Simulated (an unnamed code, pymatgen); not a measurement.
**What does Sc6S look like in a diffractometer?**

Space group P-31m (no. 162), a = 5.9107 Å, c = 5.4679 Å.

```csv
site,atom,x,y,z
6k,Sc,0.3481,0.3481,0.7442
1a,S,0,0,0
```

The structure is made up (other elements in a known structure type) and was relaxed with DFT (PBE) in that symmetry; it need not be stable.

Give the powder pattern for Cu Kβ1 X-rays, λ = 1.39222 Å, 2θ from 10° to 55° (all lines; isotropic B of 1.62 Å² (Sc) and 1.93 Å² (S)).

```
2θ (°)   d (Å)      I     hkl
14.628  5.4679    1.5     001
15.632  5.1188    2.5     100
21.472  3.7368    6.3     101
27.247  2.9553   13.7     110
29.502  2.7339   19.8     002
31.061  2.5999  100.0  2 -1 1
31.565  2.5594    3.4     200
33.556  2.4115    3.1     102
34.952  2.3180    1.2     201
40.591  2.0069   20.6     112
42.176  1.9347    0.9     210
43.748  1.8684    0.0     202
44.873  1.8239    2.4     211
44.906  1.8226    0.3     003
47.835  1.7170    0.4     103
48.155  1.7063   17.1     300
50.602  1.6288    0.2     301
52.307  1.5793    0.4     212
53.323  1.5513   14.1     113
```

The strongest lines are 2 -1 1 at 31.06°, 112 at 40.59° and 002 at 29.50°. These are simulated lines (pymatgen; kinematic powder X-ray diffraction, neutral independent atoms without anomalous dispersion, Lorentz-polarisation factor of an unpolarised beam without monochromator). In this Laue class inequivalent planes fall at the same angle; a line is named by one strong member, which may differ between radiations.

Predict the lines for neutrons of λ = 1 Å, 0° to 35° (lines of intensity 2 or more), with isotropic B of 0.94 Å² (Sc) and 0.92 Å² (S).

| 2θ (°) | d (Å) | I | hkl |
| --- | --- | --- | --- |
| 19.481 | 2.9553 | 18.5 | 110 |
| 21.076 | 2.7339 | 23.0 | 002 |
| 22.176 | 2.5999 | 100.0 | 111 |
| 28.853 | 2.0069 | 22.5 | 112 |
| 31.821 | 1.8239 | 2.5 | 211 |
| 34.080 | 1.7063 | 28.0 | 300 |

The strongest lines are 111 at 22.18°, 300 at 34.08° and 002 at 21.08°. These are simulated lines (pymatgen; kinematic powder neutron diffraction, constant wavelength, bound coherent scattering lengths of natural elements, Lorentz factor 1/(sin² θ cos θ), nuclear scattering alone). In this Laue class inequivalent planes fall at the same angle; a line is named by one strong member, which may differ between radiations.

Scattering powers: Sc Z = 21, b = 12.29 fm and S Z = 16, b = 2.847 fm.

Run times and hardware (Sc6S), all on 4 threads of AMD EPYC 7B13 (Zen 3), shared host:

| program | run | level | atoms | k-mesh | cutoff | wall time |
| --- | --- | --- | --- | --- | --- | --- |
| pymatgen | X-ray powder pattern | – | – | – | – | 1.7 s |
| pymatgen | neutron powder pattern | – | – | – | – | 1.6 s |
| unnamed code | cell relaxation | PBE | 7 | 5×5×5 | 420 eV | 14 s |

[Logs are printed without paths, hosts, clocks, repeated set-up lines and the standing remarks that a program may print on its own settings, such as how far it seeks lower states.]

[A formula made up here can match a known compound.]
